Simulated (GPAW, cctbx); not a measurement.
# What do these deviations say about the bonding?

RbRu2N2, I4/mmm (no. 139), a = 3.6942 Å, b = 3.6942 Å, c = 12.2897 Å, α = 90.00°, β = 90.00°, γ = 90.00°.

```
atom  mult.    x    y       z
 Ru1      4  1/2    0     1/4
 Rb1      2    0    0       0
  N1      4  1/2  1/2  0.1737
```

The cell comes from substitution in a known structure type and wasn't matched to any measured phase.

Absolute values of the static structure factors of the conventional cell from DFT (PBE, GPAW) against free spherical atoms, in electrons:

```
hkl  d (Å)  free atoms  crystal
002  6.145      112.15   112.64
101  3.538       54.02    53.47
004  3.072      203.88   202.59
103  2.743       79.51    80.36
110  2.612       63.85    62.73
112  2.404      186.22   185.60
006  2.048       60.68    59.55
105  2.046       44.26    44.12
114  1.990       80.02    79.68
200  1.847      191.93   191.95
```

**Question.** Which way does charge move, and which reflections show it best?

Project each element's phase sum on the total phase. |F| rises if density moves to atoms that scatter in phase and falls if it moves to atoms that scatter against it; the rule is for low angles, since changes of shape take over beyond. Where all elements are in phase the terms compete, and the compactness of the donor's and the acceptor's density matters too.

| hkl | Ru in phase | Rb in phase | N in phase | change (e) | (%) |
| --- | --- | --- | --- | --- | --- |
| 002 | +4.0 | -2.0 | +2.3 | +0.49 | +0.4 |
| 101 | 0.0 | +2.0 | -1.8 | -0.55 | -1.0 |
| 004 | +4.0 | +2.0 | -1.4 | -1.29 | -0.6 |
| 103 | 0.0 | +2.0 | +4.0 | +0.86 | +1.1 |
| 110 | +4.0 | -2.0 | -4.0 | -1.12 | -1.7 |
| 112 | +4.0 | +2.0 | -2.3 | -0.62 | -0.3 |
| 006 | +4.0 | -2.0 | -3.9 | -1.13 | -1.9 |
| 105 | 0.0 | +2.0 | -2.7 | -0.14 | -0.3 |

Low-angle reflections that set elements apart and change by more than 0.05 e: 002, 101, 004, 103, 110, 112, 006 and 105. The signs fit a gain of density on N and a loss on Ru and Rb. The best witness is 006, -1.9 %, where N enters with -3.9. The real-space density agrees: Voronoi charges Ru +0.23, Rb +0.31, N -0.39 e. The shortest bond, Ru–N, has Δρ = +0.06 e/Å³ at its midpoint, low for a shared bond; with the charge transfer this is a polar contact.

Measured cost of the runs behind these results (RbRu2N2), on shared hosts:

| program | run | level | atoms | k-mesh | cutoff | hardware | wall time |
| --- | --- | --- | --- | --- | --- | --- | --- |
| GPAW | relaxation | PBE | 5 | 4×4×4 | 900 eV | 4 MPI ranks of AMD EPYC 9R14 (Zen 4) | 2.6 min |
| GPAW | SCF and density | PBE | 5 | 5×5×5 | 550 eV | 4 MPI ranks of AMD EPYC 9R14 (Zen 4) | 27 s |
| cctbx | structure factors | – | – | – | – | 1 thread of AMD EPYC 9R14 (Zen 4) | 0.28 s |

Each time is that of one step. Some steps read the files of earlier runs, which need not all be listed here.

[Outputs are excerpts: Python notices, other lines and further rows are left out; steps that failed or that the build refused (PBEsol, TPSS) are not shown.]

[Logs are printed without paths, hosts, clocks, repeated set-up lines and the standing remarks that a program may print on its own settings, such as how far it seeks lower states.]
